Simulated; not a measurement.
# The stack of 1T-ZrS2 under 1T-HfS2, upper layer turned by 180° under a gate, part 2 of 4

Aim: charge, voltage and capacitance of the stack of 1T-ZrS2 under 1T-HfS2, upper layer turned by 180° in a field-effect set-up.

Plane-wave DFT, PBEsol-D3(BJ), built-in PAW.

So far. Step 2 (Relaxing the slab): The lattice constant a goes from 3.660 to 3.579 Å.

## Step 3: Gated layer, added electrons 0, start network

The slab is cut off from its images along the normal. A charged sheet stands for each gate, the layer takes the opposite charge, and a barrier ahead of the sheet keeps electrons from leaking to it. The uncharged case sets the zero; a dense mesh is needed because few carriers fill a small part of the zone.

The cell differs from the one that the last finished run ended in (c 49.763 → 47.965 Å).

The input, input.yaml:

```yaml
crystal:
  lattice:
    - [3.5786961749, 0.0, 0.0]
    - [-1.7893480874, 3.0992417999, 0.0]
    - [0.0, 0.0, 47.9649228302]
  atoms:
    - { symbol: S, position: [0.6666666667, 0.3333333333, 0.410716808] }
    - { symbol: Zr, position: [0.0, 0.0, 0.4413563824] }
    - { symbol: S, position: [0.3333333333, 0.6666666667, 0.4719384641] }
    - { symbol: S, position: [0.6666666667, 0.3333333333, 0.5288993038] }
    - { symbol: Hf, position: [0.3333333333, 0.6666666667, 0.5590627221] }
    - { symbol: S, position: [0.0, 0.0, 0.589283192] }
  periodic: [true, true, false]
  symmetry: { detect: true }
kpoints:
  mp_grid: { grid: [36, 36, 1] }
  band_path:
    path: [[0, 0, 0], [0.5, 0, 0], [0.33333333, 0.33333333, 0], [0, 0, 0]]
    npoints: 16
hamiltonian:
  xc: pbesol
  dispersion: d3bj
scf:
  occupations: { method: fermi_dirac, width: 0.05 }
  convergence: { dr2_threshold: 1.0e-10 }
output:
  forces: true
  eigenvalues: true
  dos: { projected: true, e_range: [-3, 3], de: 0.01 }
  write_potential: true
  write_density: true
  volumetric_format: npy
  elf: true
external_charges:
  - { charge: 0, barrier: 10, axis: 3, height: 30.765, sigma: 0.25 }
```

Command:

```console
$ dft run input.yaml --threads 4 --pin off --max-ram 12288MiB --backend cpu --events-out ev --progress --plain --runs-dir out
```

Numbers of over 12 decimals in the logs are rounded to 6 here.

Log:

```text
[...]
Crystal: 6 atoms, lattice volume = 531.991 Å³
Basis set: ecut = 420 eV, 10211 PW (Γ), exchange–correlation on 48×48×648 points (8 copies of the dense FFT grid, shifted against one another)
Bands: 38, of which v1, the nominal top of the filled ones, is band 31 counted from 1 (30 counted from 0)
Symmetry: 6 space group operations
[...]
k-points: 127 of 1296 (time reversal used)
[...]
SCF iter   1: F=—  HF=-23277.202059 eV  |F-HF|=—  |Δ(HF+E_count)|=         —  Δρ=2.64e-3  dr2=7.63e-2  ethr=1.77e-3  ⟨swp⟩=14.5  Hψ=35152  notcnv=0  defer=32
[...]
SCF iter  15: F=-23277.188785 eV  HF=-23277.188785 eV  |F-HF|=3.20e-10  |Δ(HF+E_count)|=  2.44e-10  Δρ=4.90e-8  dr2=2.54e-11  ethr=1.00e-12  ⟨swp⟩=23.4  Hψ=41887  notcnv=0
SCF 1 converged in 15 iterations: F = -23277.188785 eV  dr2 = 2.54e-11
[...]
NSCF: frozen V_eff on 49 k-points
[...]
SCF converged after 15 iterations
Free energy (F): -23277.188785 eV
[...]
Internal energy: -23277.188778 eV  (E = F + TS)
E sigma→0 (E₀):  -23277.188782 eV
Entropy (-TS):   -0.000007 eV (-0.001 meV/atom)
Fermi energy:    -5.760805 eV
[...]
--- Forces (eV/Å), atoms and charges each counted from 1 ---
  atom   1  S      0.00000000     0.00000000    -0.00090970
  atom   2  Zr    -0.00000000    -0.00000000     0.00032044
  atom   3  S      0.00000000    -0.00000000    -0.00010901
  atom   4  S      0.00000000    -0.00000000    -0.00149853
  atom   5  Hf     0.00000000    -0.00000000    -0.00620992
  atom   6  S     -0.00000000     0.00000000    -0.08095546
  external charge   1     0.00000000     0.00000000     0.08936556
  max |Σ_I F_I| component, the external charges' with the atoms': 3.38e-6 eV/Å
--- Band table (eV; the first three rows and the last of 127) ---
  k-point 0: bands = [... 27 lower, -6.2979, -6.2979, -6.1539, -6.1539, -4.5586, -4.5586, -4.2859, -4.2859, ... 3 higher]
  k-point 1: bands = [... 27 lower, -6.3603, -6.3279, -6.2216, -6.1826, -4.5431, -4.5233, -4.2736, -4.2509, ... 3 higher]
  k-point 2: bands = [... 27 lower, -6.4599, -6.4104, -6.4027, -6.2614, -4.5128, -4.4256, -4.2545, -4.1532, ... 3 higher]
  k-point 126: bands = [... 27 lower, -8.2656, -8.1069, -7.9264, -7.7579, -3.6912, -3.5127, -3.0596, -2.9873, ... 3 higher]
```

Run time: 1.8 min. Hardware: 4 threads of Intel Xeon 6975P-C (Granite Rapids), shared host; peak memory 2.2 GiB; 7 min of CPU time.

In the SCF lines HF is the Harris–Foulkes energy and dr2 the Hartree energy of the density residual, in eV; the loop may stop once dr2 is under the threshold and the program's other checks hold. Hψ counts applications of the Hamiltonian.

This step gave:

```
gap along the path                                                                  : 0.8453 eV
smallest direct gap along the path                                                  : 1.595 eV
gap, the smaller of path and mesh                                                   : 0.8453 eV
potential beyond the upper barrier and gate, less the barrier, from the Fermi level : 5.629 eV
```

Running mean over a fixed 2.5 Å (it still follows the layers) of the planar mean; beyond a gate it holds the 10 eV model barrier. The electron's electrostatic potential energy less the Fermi level by z:

```csv
z (Å),electron's electrostatic potential energy less the Fermi level (eV)
4,5.89
6,5.89
8,5.89
10,5.89
12,5.89
14,5.89
16,5.89
18,4.66
20,-6.03
22,-8.08
24,0.743
26,-7.17
28,-5.35
30,6.53
32,15.2
34,15.6
36,15.6
38,15.6
40,15.6
42,15.6
44,15.6
```

The density of states has structure finer than the step of the table below, so its rows give means over 0.2 eV, whole bins alone (the curve runs from -3 to 2.44 eV). Peaks (eV: height): -2.86: 16.3, -2.68: 10.5, -2.53: 7.98, -2.38: 6.91, -1.92: 9.02, -1.57: 10.7, -0.65: 7.76.

Density of states against energy, zero at the Fermi level of the run, which the smearing sets inside the gap; means over each step:

energy (eV), density of states (states/eV a cell) and a bar:
```
     -2.8        9.3 ##############################
     -2.6        7.4 ########################
     -2.4        4.8 ###############
     -2.2        2.7 #########
     -2.0        4.6 ###############
     -1.8        6.3 ####################
     -1.6        7.3 #######################
     -1.4        5.6 ##################
     -1.2        4.5 ##############
     -1.0        2.4 ########
     -0.8        1.9 ######
     -0.6        1.9 ######
     -0.4        0.1 
     -0.2        0.0 
      0.0        0.0 
      0.2        0.0 
      0.4        0.2 #
      0.6        1.6 #####
      0.8        2.2 #######
      1.0        2.5 ########
      1.2        3.4 ###########
      1.4        3.8 ############
      1.6        3.9 ############
      1.8        2.9 #########
      2.0        2.7 #########
      2.2        2.9 #########
```

Projected DOS per atom over height of the atomic layer and energy from the Fermi level. Layers: S Zr S S Hf S from below.

Values in states/eV, 22 rows by 6 columns, each cell a mean:
```
0.24 1.17 0.23 0.15 0.88 0.16
0.18 1.00 0.18 0.14 1.06 0.15
0.15 1.02 0.15 0.14 1.14 0.14
0.20 1.37 0.19 0.18 1.64 0.19
0.23 1.79 0.22 0.16 1.07 0.17
0.19 1.10 0.18 0.14 0.86 0.15
0.16 0.86 0.15 0.13 0.76 0.13
0.12 0.69 0.12 0.07 0.40 0.07
0.01 0.03 0.01 0.00 0.00 0.00
0.00 0.00 0.00 0.00 0.00 0.00
0.00 0.00 0.00 0.00 0.00 0.00
0.05 0.00 0.05 0.02 0.00 0.02
0.51 0.06 0.47 0.41 0.04 0.42
0.55 0.09 0.54 0.35 0.07 0.31
0.90 0.18 0.92 0.94 0.13 0.89
1.44 0.33 1.42 1.01 0.22 0.90
1.66 0.38 1.65 1.50 0.33 1.42
0.91 0.34 1.02 1.56 0.31 1.75
0.68 0.25 0.55 0.56 0.23 0.65
0.94 0.54 0.90 1.04 0.38 0.60
1.97 1.08 1.27 1.21 0.76 1.46
1.90 1.75 1.83 0.83 0.86 1.53
```
Columns: height of the atomic layer (Å) from 19.7 to 28.3 (not evenly spaced); rows upwards: energy from the Fermi level (eV) from -2.98 to 2.42.

The electronic bands at the labelled points (eV, zero at the Fermi level of the run, which the smearing sets inside the gap):

```csv
point,band 28,band 29,band 30,band 31,band 32,band 33,band 34,band 35
Γ,-0.54,-0.54,-0.39,-0.39,1.20,1.20,1.47,1.47
halfway,-1.49,-1.29,-1.21,-0.91,0.90,1.03,2.47,2.78
M,-1.92,-1.63,-1.57,-1.33,0.45,0.57,3.17,3.57
halfway,-2.53,-2.34,-1.89,-1.71,1.28,1.47,3.02,3.16
K,-2.50,-2.35,-2.17,-2.00,2.07,2.25,2.70,2.77
halfway,-2.19,-2.11,-1.15,-1.02,1.57,1.75,1.89,2.14
Γ,-0.54,-0.54,-0.39,-0.39,1.20,1.20,1.47,1.47
```

Force by atom:

```csv
atom,x (eV/Å),y (eV/Å),z (eV/Å),size
S1,0.0000,0.0000,-0.0009,0.0009
Zr2,0.0000,0.0000,0.0003,0.0003
S3,0.0000,0.0000,-0.0001,0.0001
S4,0.0000,0.0000,-0.0015,0.0015
Hf5,0.0000,0.0000,-0.0062,0.0062
S6,0.0000,0.0000,-0.0810,0.0810
```

Valence density in the ca plane at fractional y = 0.000, with atoms of Zr and S within 0.2 Å of it. It is the smooth field of the valence electrons, not physical close to the nuclei.

Ten steps, logarithmic in the rise over the least value, from '0' (0.0 e/Å³) to '9' (3.9 e/Å³), each cell a mean:
```
00112369999632110011122235676764200000000000
00123357887533211112233334667653100000000000
01234444554444321123444444455432100000000000
01245544334455432234555554333221000000000000
01345544334455432234555554332210000000000000
01234444444444322234454444444321000000000000
01123445665443221123333334566543100000000000
00112358998532210011222235677764200000000000
00012369999632110001112235664665210000000000
```
Columns run along c (16.0 Å, from fractional 0.38 to 0.71 of the cell), rows up along a (3.6 Å). Atoms in or near the plane, at fractional coordinates: Zr at (0.44, 0.00), S at (0.59, 0.00).

ELF in the ca plane at fractional y = 0.000, with atoms of Zr and S within 0.2 Å of it. It is the smooth field of the valence electrons, not physical close to the nuclei.

Values, 5 rows by 16 columns, each cell a mean:
```
0.00 0.00 0.00 0.00 0.00 0.01 0.09 0.17 0.62 0.53 0.16 0.04 0.08 0.15 0.35 0.67
0.00 0.00 0.00 0.00 0.00 0.07 0.45 0.63 0.27 0.33 0.65 0.17 0.48 0.52 0.14 0.51
0.00 0.00 0.00 0.00 0.00 0.13 0.62 0.78 0.37 0.50 0.77 0.23 0.65 0.63 0.15 0.15
0.00 0.00 0.00 0.00 0.00 0.04 0.34 0.50 0.34 0.33 0.52 0.12 0.36 0.42 0.17 0.66
0.00 0.00 0.00 0.00 0.00 0.00 0.05 0.12 0.59 0.56 0.09 0.02 0.04 0.09 0.40 0.57
```
Columns run along c (16.0 Å, from fractional 0.26 to 0.59 of the cell), rows up along a (3.6 Å). Atoms in or near the plane, at fractional coordinates: Zr at (0.44, 0.00), S at (0.59, 0.00).

Electrostatic potential energy in the ca plane at fractional y = 0.000, with atoms of Zr and S within 0.2 Å of it. With pseudopotentials it is smooth inside the atoms' cores, unlike the true potential.

Ten even steps from '0' (-46 eV) to '9' (10 eV), each cell a mean:
```
88877630000367788888777776401037788999999999
88877753102567788887777777632367888999999999
88877766556677778877776666666777888999999999
88777677777767778777666555677788888999999999
88776677777766778777666545677788888999999999
88777776666777778877766656677778888999999999
88877764334677788887777666655577888999999999
88877641000467788888777777510147788999999999
88877630000367788888877776302026788999999999
```
Columns run along c (16.0 Å, from fractional 0.38 to 0.71 of the cell; values clipped at the 3rd and 97th percentile), rows up along a (3.6 Å). Atoms in or near the plane, at fractional coordinates: Zr at (0.44, 0.00), S at (0.59, 0.00).

The gap, the smaller of path and mesh, is 0.845 eV.

## Step 4: Gated layer, added electrons 3×10¹³ per cm², start atoms

input.yaml, the sections that differ from step 3:

```yaml
total_charge: -0.033274
kpoints:
  mp_grid: { grid: [36, 36, 1] }
output:
  forces: true
  eigenvalues: true
  write_potential: true
  write_density: true
  volumetric_format: npy
external_charges:
  - { charge: 0, barrier: 10, axis: 3, height: 30.765, sigma: 0.25 }
  - { charge: 0.033274, axis: 3, height: 32.265, sigma: 0.33 }
# crystal, hamiltonian, scf: as in step 3
```

Log:

```text
[...]
Crystal: 6 atoms, lattice volume = 531.991 Å³
Basis set: ecut = 420 eV, 10211 PW (Γ), exchange–correlation on 48×48×648 points (8 copies of the dense FFT grid, shifted against one another)
Bands: 38, of which v1, the nominal top of the filled ones, is band 31 counted from 1 (30 counted from 0)
Symmetry: 6 space group operations
[...]
k-points: 127 of 1296 (time reversal used)
[...]
SCF iter   1: F=—  HF=-23278.888310 eV  |F-HF|=—  |Δ(HF+E_count)|=         —  Δρ=2.44e-2  dr2=4.86e0  ethr=3.10e-3  ⟨swp⟩=16.2  Hψ=37634  notcnv=0  defer=10
[...]
SCF iter  19: F=-23277.334562 eV  HF=-23277.334562 eV  |F-HF|=1.08e-9  |Δ(HF+E_count)|=   1.29e-9  Δρ=5.98e-8  dr2=2.00e-11  ethr=1.00e-12  ⟨swp⟩=23.0  Hψ=46837  notcnv=0
SCF 1 converged in 19 iterations: F = -23277.334562 eV  dr2 = 2.00e-11
[...]
SCF converged after 19 iterations
Free energy (F): -23277.334562 eV
[...]
Internal energy: -23277.329700 eV  (E = F + TS)
E sigma→0 (E₀):  -23277.332131 eV
Entropy (-TS):   -0.004863 eV (-0.810 meV/atom)
Fermi energy:    -4.463004 eV
[...]
--- Forces (eV/Å), atoms and charges each counted from 1 ---
  atom   1  S     -0.00000000     0.00000000     0.00271027
  atom   2  Zr    -0.00000000    -0.00000000    -0.02562021
  atom   3  S      0.00000000    -0.00000000     0.02507691
  atom   4  S      0.00000000    -0.00000000     0.03803664
  atom   5  Hf    -0.00000000    -0.00000000    -0.14460894
  atom   6  S     -0.00000000     0.00000000     0.01091254
  external charge   1     0.00000000     0.00000000     0.10252282
  external charge   2     0.00000000     0.00000000    -0.00902826
  max |Σ_I F_I| component, the external charges' with the atoms': 1.76e-6 eV/Å
--- Band table (eV; the first three rows and the last of 127) ---
  k-point 0: bands = [... 27 lower, -5.5144, -5.5144, -5.2555, -5.2555, -3.6353, -3.6353, -3.5085, -3.5085, ... 3 higher]
  k-point 1: bands = [... 27 lower, -5.5755, -5.5436, -5.3224, -5.2849, -3.6202, -3.6004, -3.4961, -3.4734, ... 3 higher]
  k-point 2: bands = [... 27 lower, -5.6487, -5.6240, -5.5006, -5.3652, -3.5913, -3.5036, -3.4766, -3.3753, ... 3 higher]
  k-point 126: bands = [... 27 lower, -7.4416, -7.2149, -7.0144, -6.9197, -2.7682, -2.7282, -2.1658, -2.0771, ... 3 higher]
```

It took 1.7 min on 4 threads; peak memory 2.1 GiB.

Numbers from this step:

- energy at zero smearing: -23277.3321 eV
- potential beyond the upper barrier and gate, less the barrier, from the Fermi level: 3.407 eV

Force by atom:

```csv
atom,x (eV/Å),y (eV/Å),z (eV/Å),size
S1,0.000,0.000,0.003,0.003
Zr2,0.000,0.000,-0.026,0.026
S3,0.000,0.000,0.025,0.025
S4,0.000,0.000,0.038,0.038
Hf5,0.000,0.000,-0.145,0.145
S6,0.000,0.000,0.011,0.011
```

Against the uncharged case this takes +2.22 V.

## Step 5: Gated layer, added electrons -3×10¹³ per cm², start atoms

input.yaml: that of step 4 with these lines changed.

```diff
@@ -14,3 +14,3 @@
   symmetry: { detect: true }
-total_charge: -0.033274
+total_charge: 0.033274
 kpoints:
@@ -31,2 +31,2 @@
   - { charge: 0, barrier: 10, axis: 3, height: 30.765, sigma: 0.25 }
-  - { charge: 0.033274, axis: 3, height: 32.265, sigma: 0.33 }
+  - { charge: -0.033274, axis: 3, height: 32.265, sigma: 0.33 }
```

Log:

```text
[...]
Crystal: 6 atoms, lattice volume = 531.991 Å³
Basis set: ecut = 420 eV, 10211 PW (Γ), exchange–correlation on 48×48×648 points (8 copies of the dense FFT grid, shifted against one another)
Bands: 38, of which v1, the nominal top of the filled ones, is band 31 counted from 1 (30 counted from 0)
Symmetry: 6 space group operations
[...]
k-points: 127 of 1296 (time reversal used)
[...]
--- Band table (eV; the first three rows and the last of 127) ---
  k-point 0: bands = [... 27 lower, -7.1547, -7.1547, -7.0049, -7.0049, -5.4854, -5.4854, -5.0621, -5.0621, ... 3 higher]
  k-point 1: bands = [... 27 lower, -7.2148, -7.1855, -7.0738, -7.0328, -5.4697, -5.4500, -5.0499, -5.0273, ... 3 higher]
  k-point 2: bands = [... 27 lower, -7.3089, -7.2691, -7.2516, -7.1102, -5.4392, -5.3521, -5.0312, -4.9298, ... 3 higher]
  k-point 126: bands = [... 27 lower, -8.9999, -8.9732, -8.8352, -8.5950, -4.6172, -4.3034, -3.9709, -3.8945, ... 3 higher]
[key lines of the parts left out:]
SCF converged after 14 iterations
Free energy (F): -23276.959869 eV
Fermi energy:    -7.074495 eV
```

Wall time 80 s (4 threads); peak memory 2.2 GiB.

Against the uncharged case this takes -2.25 V.

## Step 6: Gated layer, added electrons 8×10¹³ per cm², start atoms

input.yaml: that of step 5 with these lines changed.

```diff
@@ -14,3 +14,3 @@
   symmetry: { detect: true }
-total_charge: 0.033274
+total_charge: -0.08873
 kpoints:
@@ -31,2 +31,2 @@
   - { charge: 0, barrier: 10, axis: 3, height: 30.765, sigma: 0.25 }
-  - { charge: -0.033274, axis: 3, height: 32.265, sigma: 0.33 }
+  - { charge: 0.08873, axis: 3, height: 32.265, sigma: 0.33 }
```

Log:

```text
[...]
Crystal: 6 atoms, lattice volume = 531.991 Å³
Basis set: ecut = 420 eV, 10211 PW (Γ), exchange–correlation on 48×48×648 points (8 copies of the dense FFT grid, shifted against one another)
Bands: 38, of which v1, the nominal top of the filled ones, is band 31 counted from 1 (30 counted from 0)
Symmetry: 6 space group operations
[...]
k-points: 127 of 1296 (time reversal used)
[...]
--- Band table (eV; the first three rows and the last of 127) ---
  k-point 0: bands = [... 27 lower, -4.1717, -4.1717, -3.8367, -3.8367, -2.2114, -2.2114, -2.1382, -2.1382, ... 3 higher]
  k-point 1: bands = [... 27 lower, -4.2312, -4.2002, -3.9036, -3.8662, -2.1969, -2.1771, -2.1259, -2.1029, ... 3 higher]
  k-point 2: bands = [... 27 lower, -4.2860, -4.2793, -4.0829, -3.9468, -2.1701, -2.1063, -2.0814, -2.0049, ... 3 higher]
  k-point 126: bands = [... 27 lower, -6.0514, -5.7969, -5.5938, -5.5323, -1.3614, -1.3443, -0.7636, -0.6568, ... 3 higher]
[key lines of the parts left out:]
SCF converged after 21 iterations
Free energy (F): -23277.453912 eV
Fermi energy:    -3.025154 eV
```

Elapsed: 1.9 min, on 4 threads; peak memory 2.2 GiB; 7.4 min of CPU time.

Against the uncharged case this takes +5.08 V.

## Step 7: Gated layer, added electrons -8×10¹³ per cm², start atoms

input.yaml: that of step 6 with these lines changed.

```diff
@@ -14,3 +14,3 @@
   symmetry: { detect: true }
-total_charge: -0.08873
+total_charge: 0.08873
 kpoints:
@@ -31,2 +31,2 @@
   - { charge: 0, barrier: 10, axis: 3, height: 30.765, sigma: 0.25 }
-  - { charge: 0.08873, axis: 3, height: 32.265, sigma: 0.33 }
+  - { charge: -0.08873, axis: 3, height: 32.265, sigma: 0.33 }
```

Log:

```text
[...]
Crystal: 6 atoms, lattice volume = 531.991 Å³
Basis set: ecut = 420 eV, 10211 PW (Γ), exchange–correlation on 48×48×648 points (8 copies of the dense FFT grid, shifted against one another)
Bands: 38, of which v1, the nominal top of the filled ones, is band 31 counted from 1 (30 counted from 0)
Symmetry: 6 space group operations
[...]
k-points: 127 of 1296 (time reversal used)
[...]
--- Band table (eV; the first three rows and the last of 127) ---
  k-point 0: bands = [... 27 lower, -8.6314, -8.6314, -8.3905, -8.3905, -6.9771, -6.9771, -6.4263, -6.4263, ... 3 higher]
  k-point 1: bands = [... 27 lower, -8.6852, -8.6620, -8.4588, -8.4184, -6.9614, -6.9417, -6.4143, -6.3915, ... 3 higher]
  k-point 2: bands = [... 27 lower, -8.7451, -8.7362, -8.6299, -8.4959, -6.9307, -6.8438, -6.3956, -6.2943, ... 3 higher]
  k-point 126: bands = [... 27 lower, -10.4032, -10.3829, -10.2188, -10.0012, -6.1087, -5.6901, -5.4548, -5.3580, ... 3 higher]
[key lines of the parts left out:]
SCF converged after 15 iterations
Free energy (F): -23276.450361 eV
Fermi energy:    -8.555766 eV
```

Wall time 1.7 min (4 threads); peak memory 2.2 GiB.

Against the uncharged case this takes -5.23 V.

[end of part 2 of 4]

[Logs are printed without paths, hosts, clocks, repeated set-up lines and the standing remarks that a program may print on its own settings, such as how far it seeks lower states.]

[Hosts, paths, dates, database ids (printed as entryN), source tags and the programs' standing remarks are cut or masked in the printed files.]

[Maps of the electrostatic potential energy from the program leave out the sawtooth potential of an applied field or a dipole correction, so their vacuum need not be flat; planar profiles and work functions include it.]
